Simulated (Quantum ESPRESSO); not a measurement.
# Thickness dependence of 2H-WTe2, part 2 of 8

Wanted: polarisability and band edges of 2H-WTe2, layer by layer.

Quantum ESPRESSO 7.5; plane-wave DFT, PBE, GBRV ultrasoft pseudopotentials.

So far. Step 2 (Variable-cell relaxation, 1 layer):  The last row is no step: it is a fresh SCF in the final cell with a new plane-wave basis, +1 meV from the row before.

**3. SCF with pw.x, 1 layer: no field**

The zero-field run is the reference. tefield and dipfield are on already, so that all runs share k-points and boundary.

Level of this step: plane-wave DFT, PBE, GBRV ultrasoft pseudopotentials (Quantum ESPRESSO 7.5).

n1.f0.in

```
&control
  prefix = 'n1.f0'
  outdir = './out'
  pseudo_dir = './pseudo'
  calculation = 'scf'
  tprnfor = .true.
  tefield = .true.
  dipfield = .true.
/
&system
  ibrav = 0
  nat = 3
  ntyp = 2
  ecutwfc = 40
  ecutrho = 200
  occupations = 'smearing'
  smearing = 'fd'
  degauss = 0.004
  edir = 3
  emaxpos = 0.97
  eopreg = 0.04
  eamp = 0.0
  nbnd = 17
/
&electrons
  conv_thr = 1e-09
  mixing_beta = 0.4
  electron_maxstep = 120
  mixing_mode = 'plain'
/
ATOMIC_SPECIES
  Te  127.6000  te_pbe_v1.uspp.F.UPF
  W   183.8400  w_pbe_v1.2.uspp.F.UPF
CELL_PARAMETERS angstrom
  3.52284876700000 0.00000000000000 0.00000000000000
  -1.76142438400000 3.05087652600000 0.00000000000000
  0.00000000000000 0.00000000000000 20.98363184400000
ATOMIC_POSITIONS crystal
  Te  0.333333333300 0.666666666700 0.412890705700
  W   0.000000000000 0.000000000000 0.500000000000
  Te  0.333333333300 0.666666666700 0.587109294300
K_POINTS automatic
  12 12 1 0 0 0
```

Launch:

```bash
$ OMP_NUM_THREADS=1 mpirun -n 8 pw.x -nk 8 -in n1.f0.in > n1.f0.out
```

The program printed:

```text
[banner, memory and clock lines left out]
Program PWSCF v.7.5 starts
[citation notice left out]

[...]
bravais-lattice index     =            0
     lattice parameter (alat)  =       6.6572  a.u.
     unit-cell volume          =    1521.9342 (a.u.)^3
     number of atoms/cell      =            3
     number of atomic types    =            2
     number of electrons       =        26.00
     number of Kohn-Sham states=           17
     kinetic-energy cutoff     =      40.0000  Ry
     charge density cutoff     =     200.0000  Ry
     scf convergence threshold =      1.0E-09
     mixing beta               =       0.4000
     number of iterations used =            8  plain     mixing
     Exchange-correlation= SLA  PW   PBE  PBE
                           (   1   4   3   4   0   0   0)

[...]
PseudoPot. # 1 for Te read from file:
     ./pseudo/te_pbe_v1.uspp.F.UPF
     Pseudo is Ultrasoft + core correction, Zval =  6.0
     Generated by new atomic code, or converted to UPF format
     Using radial grid of  891 points,  5 beta functions with:
                l(1) =   0
                l(2) =   0
                l(3) =   1
                l(4) =   1
                l(5) =   2
     Q(r) pseudized with  6 coefficients,  rinner =    1.800   1.800   1.800
                                                       1.800   1.800

     PseudoPot. # 2 for W  read from file:
     ./pseudo/w_pbe_v1.2.uspp.F.UPF
     Pseudo is Ultrasoft + core correction, Zval = 14.0
     Generated by new atomic code, or converted to UPF format
     Using radial grid of  923 points,  8 beta functions with:
                l(1) =   0
                l(2) =   0
                l(3) =   0
                l(4) =   1
                l(5) =   1
                l(6) =   2
                l(7) =   2
                l(8) =   3
     Q(r) pseudized with  6 coefficients,  rinner =    1.350   1.350   1.350
                                                       1.350   1.350   1.350
                                                       1.350

     atomic species   valence    mass     pseudopotential
     Te                6.00   127.60000     Te( 1.00)
     W                14.00   183.84000     W ( 1.00)

     No symmetry found

[...]
number of k points=    74  Fermi-Dirac smearing, width (Ry)=  0.0040
[...]
Dense  grid:    72509 G-vectors     FFT dimensions: (  30,  30, 180)

     Smooth grid:    52185 G-vectors     FFT dimensions: (  27,  27, 160)

     Initial potential from superposition of free atoms

     starting charge      25.8992, renormalised to      26.0000

     negative rho (up, down):  6.612E-02 0.000E+00

     Adding external electric field

     Computed dipole along edir(3) :
        Dipole               -0.0000 Ry au,         -0.0000 Debye
        Dipole field         -0.0000 Ry au,

        Potential amp.        0.0000 Ry
        Total length         38.0672 bohr

     Starting wfcs are   21 randomized atomic wfcs

     per-process dynamical memory:    64.2 Mb

     Self-consistent Calculation

     iteration #  1     ecut=    40.00 Ry     beta= 0.40
     Davidson diagonalization with overlap
     ethr =  1.00E-02,  avg # of iterations =  2.0

     Threshold (ethr) on eigenvalues was too large:
     Diagonalizing with lowered threshold

     Davidson diagonalization with overlap
     ethr =  5.57E-04,  avg # of iterations =  1.1

     negative rho (up, down):  6.732E-02 0.000E+00

     Adding external electric field

     Computed dipole along edir(3) :
        Dipole               -0.0003 Ry au,         -0.0007 Debye
        Dipole field         -0.0000 Ry au,

        Potential amp.        0.0002 Ry
        Total length         38.0672 bohr

     total energy              =    -212.09137644 Ry
     estimated scf accuracy    <       0.15655308 Ry

     iteration #  2     ecut=    40.00 Ry     beta= 0.40
[...]
negative rho (up, down):  6.732E-02 0.000E+00

[...]
Dipole                0.0000 Ry au,          0.0000 Debye
[...]
total energy              =    -212.09773188 Ry
     estimated scf accuracy    <       0.34561726 Ry

     iteration #  3     ecut=    40.00 Ry     beta= 0.40
[...]
negative rho (up, down):  6.857E-02 0.000E+00

[...]
Dipole               -0.0009 Ry au,         -0.0023 Debye
[...]
total energy              =    -212.13972344 Ry
     estimated scf accuracy    <       0.00810993 Ry

     iteration #  4     ecut=    40.00 Ry     beta= 0.40
[...]
negative rho (up, down):  6.913E-02 0.000E+00

[...]
Dipole                0.0060 Ry au,          0.0152 Debye
[...]
total energy              =    -212.14056071 Ry
     estimated scf accuracy    <       0.00133821 Ry

     iteration #  5     ecut=    40.00 Ry     beta= 0.40
[...]
negative rho (up, down):  6.921E-02 0.000E+00

[...]
Dipole               -0.0096 Ry au,         -0.0244 Debye
[...]
total energy              =    -212.14084121 Ry
     estimated scf accuracy    <       0.00063793 Ry

     iteration #  6     ecut=    40.00 Ry     beta= 0.40
[...]
negative rho (up, down):  6.926E-02 0.000E+00

[...]
Dipole                0.0001 Ry au,          0.0002 Debye
[...]
total energy              =    -212.14084332 Ry
     estimated scf accuracy    <       0.00048663 Ry

[...]
iteration # 10     ecut=    40.00 Ry     beta= 0.40
[...]
negative rho (up, down):  6.908E-02 0.000E+00

[...]
Dipole               -0.0000 Ry au,         -0.0001 Debye
[...]
total energy              =    -212.14090012 Ry
     estimated scf accuracy    <       0.00000019 Ry

     iteration # 11     ecut=    40.00 Ry     beta= 0.40
[...]
negative rho (up, down):  6.908E-02 0.000E+00

[...]
Dipole                0.0000 Ry au,          0.0001 Debye
[...]
total energy              =    -212.14090014 Ry
     estimated scf accuracy    <          1.0E-08 Ry

     iteration # 12     ecut=    40.00 Ry     beta= 0.40
[...]
negative rho (up, down):  6.907E-02 0.000E+00

[...]
Dipole               -0.0000 Ry au,         -0.0000 Debye
[...]
total energy              =    -212.14090014 Ry
     estimated scf accuracy    <          2.5E-09 Ry

     iteration # 13     ecut=    40.00 Ry     beta= 0.40
[...]
negative rho (up, down):  6.907E-02 0.000E+00

[...]
Dipole                0.0001 Ry au,          0.0002 Debye
[...]
End of self-consistent calculation

          k = 0.0000 0.0000 0.0000 (  6571 PWs)   bands (ev):

   -73.6209 -37.8399 -37.7712 -37.7712 -12.7429 -11.6071  -5.3226  -1.7461
    -1.3807  -1.3807  -0.4671  -0.4671  -0.2202   3.5006   3.5006   3.7416
     3.7416

          k = 0.0000 0.0962 0.0000 (  6531 PWs)   bands (ev):

   -73.6207 -37.8382 -37.7782 -37.7727 -12.6399 -11.5387  -5.2033  -1.8703
    -1.6587  -1.2958  -0.6193  -0.4980  -0.2214   3.1319   3.1369   3.5369
     3.6216

[...]
the Fermi energy is     0.9746 ev

!    total energy              =    -212.14090014 Ry
     estimated scf accuracy    <          2.3E-10 Ry
     smearing contrib. (-TS)   =      -0.00000010 Ry
     internal energy E=F+TS    =    -212.14090004 Ry

     The total energy is F=E-TS. E is the sum of the following terms:
     one-electron contribution =    -920.19401030 Ry
     hartree contribution      =     460.43300672 Ry
     xc contribution           =     -70.18243601 Ry
     ewald contribution        =     317.80253955 Ry
     electric field correction =       0.00000000 Ry

     convergence has been achieved in  13 iterations

     negative rho (up, down):  6.907E-02 0.000E+00

     Forces acting on atoms (cartesian axes, Ry/au):

     atom    1 type  1   force =    -0.00000002    0.00000003   -0.00538197
     atom    2 type  2   force =     0.00000003   -0.00000007   -0.00000518
     atom    3 type  1   force =    -0.00000001    0.00000003    0.00538715

     Total force =     0.007615     Total SCF correction =     0.000088

[...]
```

The job ended after 34 s (8 MPI ranks of Arm Neoverse V1, shared host; peak memory 0.92 GiB).

This step gave:

| Item | Value |
| --- | --- |
| free energy | -2886.3240 eV |
| Fermi energy | 0.9746 eV |
| dipole along the normal | 4.16e-5 e·Å |
| valence top, on the run's zero | 0.4052 eV |
| conduction bottom, on the run's zero | 1.572 eV |
| gap by band count | 1.166 eV |

The run needed 13 iterations to bring the estimated error under 1e-09 Ry; the largest force on any atom, held or free, is 0.14 eV/Å.

**4. Electrostatic potential, 1 layer**

The vacuum level is read from the electrostatic potential (plot_num = 11), averaged over planes.

n1.f0.pot.in

```
&inputpp
  prefix = 'n1.f0'
  outdir = './out'
  filplot = 'n1.f0.pot.dat'
  plot_num = 11
/
```

Launch:

```bash
$ OMP_NUM_THREADS=1 mpirun -n 8 pp.x -in n1.f0.pot.in > n1.f0.pot.out
```

The program printed:

```text
[banner, memory and clock lines left out]
Program POST-PROC v.7.5 starts

          URL

     ./out/n1.f0.save/

     IMPORTANT: XC functional enforced from input :
     Exchange-correlation= PBE
                           (   1   4   3   4   0   0   0)
     Any further DFT definition will be discarded
     Please, verify this is what you really want

     negative rho (up, down):  6.907E-02 0.000E+00

     Adding external electric field

     Computed dipole along edir(3) :
        Dipole                0.0001 Ry au,          0.0002 Debye
        Dipole field          0.0000 Ry au,

        Potential amp.       -0.0000 Ry
        Total length         38.0672 bohr

     Calling punch_plot, plot_num =  11

     Adding external electric field

     Computed dipole along edir(3) :
        Dipole                0.0001 Ry au,          0.0002 Debye
        Dipole field          0.0000 Ry au,

        Potential amp.       -0.0000 Ry
        Total length         38.0672 bohr

     Writing data to file  n1.f0.pot.dat
     Message from routine chdens:
     namelist plot not found or invalid, exiting
```

It took 0.99 s on 8 MPI ranks; peak memory 0.09 GiB.

Numbers from this step:

| Quantity | Value |
| --- | --- |
| slope of the potential above | 1.01e-4 eV/Å |
| upper vacuum line continued to the top atoms, over the valence top | 4.603 eV |
| slope of the potential below | -8.25e-5 eV/Å |
| lower vacuum line continued to the bottom atoms, over the valence top | 4.603 eV |
| vacuum level at the upper face over the valence top of the mesh | 4.603 eV |
| vacuum level at the lower face over the valence top of the mesh | 4.604 eV |

Electrostatic potential energy of an electron, with the sawtooth; zero at the highest filled level of the SCF mesh. Potential energy, planar mean against z:

z (Å), potential energy, planar mean (eV) and a bar from the least value:
```
      0.0        4.6 ##############
      0.5        4.6 ##############
      1.0        4.6 ##############
      1.5        4.6 ##############
      2.0        4.6 ##############
      2.5        4.6 ##############
      3.0        4.6 ##############
      3.5        4.6 ##############
      4.0        4.6 ##############
      4.5        4.6 ##############
      5.0        4.6 ##############
      5.5        4.6 ##############
      6.0        4.6 ##############
      6.5        4.4 ##############
      7.0        4.0 #############
      7.5        2.0 ############
      8.0        4.8 ##############
      8.5       20.3 ##############################
      9.0       15.5 #########################
      9.5       -2.0 #######
     10.0       -6.9 ##
     10.5       -9.4 
     11.0       -6.8 ###
     11.5       -1.6 ########
     12.0       16.1 ##########################
     12.5       19.9 ##############################
     13.0        4.3 ##############
     13.5        2.1 ############
     14.0        4.0 ##############
     14.5        4.4 ##############
     15.0        4.6 ##############
     15.5        4.6 ##############
     16.0        4.6 ##############
     16.5        4.6 ##############
     17.0        4.6 ##############
     17.5        4.6 ##############
     18.0        4.6 ##############
     18.5        4.6 ##############
     19.0        4.6 ##############
     19.5        4.6 ##############
     20.0        4.6 ##############
     20.5        4.6 ##############
```

**5. Ground state, 1 layer: field 0.1 V/Å**

eamp is the field in Hartree atomic units (1 a.u. = 51.42 V/Å). With dipfield on, it is the field in the vacuum beside an isolated sheet. The run starts from the density of the one before.

n1.f1.in is the input of step 3 with these lines changed:

```diff
@@ -1,3 +1,3 @@
 &control
-  prefix = 'n1.f0'
+  prefix = 'n1.f1'
   outdir = './out'
@@ -21,3 +21,3 @@
   eopreg = 0.04
-  eamp = 0.0
+  eamp = 0.00194469
   nbnd = 17
@@ -29,2 +29,3 @@
   mixing_mode = 'plain'
+  startingpot = 'file'
 /
```

Launch:

```bash
$ cp -r out/n1.f0.save out/n1.f1.save
$ OMP_NUM_THREADS=1 mpirun -n 8 pw.x -nk 8 -in n1.f1.in > n1.f1.out
```

The program printed:

```text
[banner, memory and clock lines left out]
Program PWSCF v.7.5 starts
[...]
number of electrons       =        26.00
     number of Kohn-Sham states=           17
     kinetic-energy cutoff     =      40.0000  Ry
     charge density cutoff     =     200.0000  Ry
[...]
number of k points=    74  Fermi-Dirac smearing, width (Ry)=  0.0040
[...]
Dense  grid:    72509 G-vectors     FFT dimensions: (  30,  30, 180)
[...]
The initial density is read from file :
[...]
negative rho (up, down):  6.907E-02 0.000E+00
[...]
Starting wfcs are   21 randomized atomic wfcs
[...]
negative rho (up, down):  6.916E-02 0.000E+00
[...]
estimated scf accuracy    <       0.01527347 Ry
[...]
negative rho (up, down):  6.916E-02 0.000E+00
[...]
estimated scf accuracy    <       0.22303715 Ry
[...]
negative rho (up, down):  6.916E-02 0.000E+00
[...]
estimated scf accuracy    <       0.00009623 Ry
[...]
negative rho (up, down):  6.915E-02 0.000E+00
[...]
estimated scf accuracy    <       0.00004226 Ry
[...]
negative rho (up, down):  6.913E-02 0.000E+00
[...]
estimated scf accuracy    <       0.00001050 Ry
[...]
negative rho (up, down):  6.910E-02 0.000E+00
[...]
estimated scf accuracy    <       0.00000020 Ry
[...]
negative rho (up, down):  6.909E-02 0.000E+00
[...]
estimated scf accuracy    <       0.00000003 Ry
[...]
negative rho (up, down):  6.907E-02 0.000E+00
[...]
estimated scf accuracy    <       0.00000001 Ry
[...]
negative rho (up, down):  6.907E-02 0.000E+00
[...]
estimated scf accuracy    <          2.2E-09 Ry
[...]
negative rho (up, down):  6.907E-02 0.000E+00
[...]
Computed dipole along edir(3) :
        Dipole                0.0711 Ry au,          0.1807 Debye
        Dipole field          0.0006 Ry au,
        E field amplitude [Ha a.u.]:  1.9447E-03
        Potential amp.        0.1034 Ry
        Total length         38.0672 bohr
[...]
the Fermi energy is     0.9886 ev
!    total energy              =    -212.14103865 Ry
     estimated scf accuracy    <          9.3E-10 Ry
     smearing contrib. (-TS)   =      -0.00000010 Ry
     internal energy E=F+TS    =    -212.14103855 Ry
[...]
one-electron contribution =    -920.19282000 Ry
     hartree contribution      =     460.43187653 Ry
     xc contribution           =     -70.18239990 Ry
     ewald contribution        =     317.80253955 Ry
     electric field correction =      -0.00023473 Ry
     convergence has been achieved in  10 iterations
     negative rho (up, down):  6.907E-02 0.000E+00
[...]
Total force =     0.007656     Total SCF correction =     0.000173
[...]
```

Elapsed: 28 s, on 8 MPI ranks; peak memory 1.2 GiB.

Numbers from this step:

```
free energy                          : -2886.3259 eV
Fermi energy                         : 0.9886 eV
dipole along the normal              : 0.03762 e·Å
valence top, on the run's zero       : 0.4192 eV
conduction bottom, on the run's zero : 1.586 eV
```

[end of part 2 of 8]

[Logs are printed without paths, hosts, clocks, repeated set-up lines and the standing remarks that a program may print on its own settings, such as how far it seeks lower states.]

[Hosts, paths, dates, database ids (printed as entryN), source tags and the programs' standing remarks are cut or masked in the printed files.]

[Maps of the electrostatic potential energy from the unnamed code leave out the sawtooth potential of an applied field or a dipole correction, so their vacuum need not be flat; planar profiles and work functions include it.]
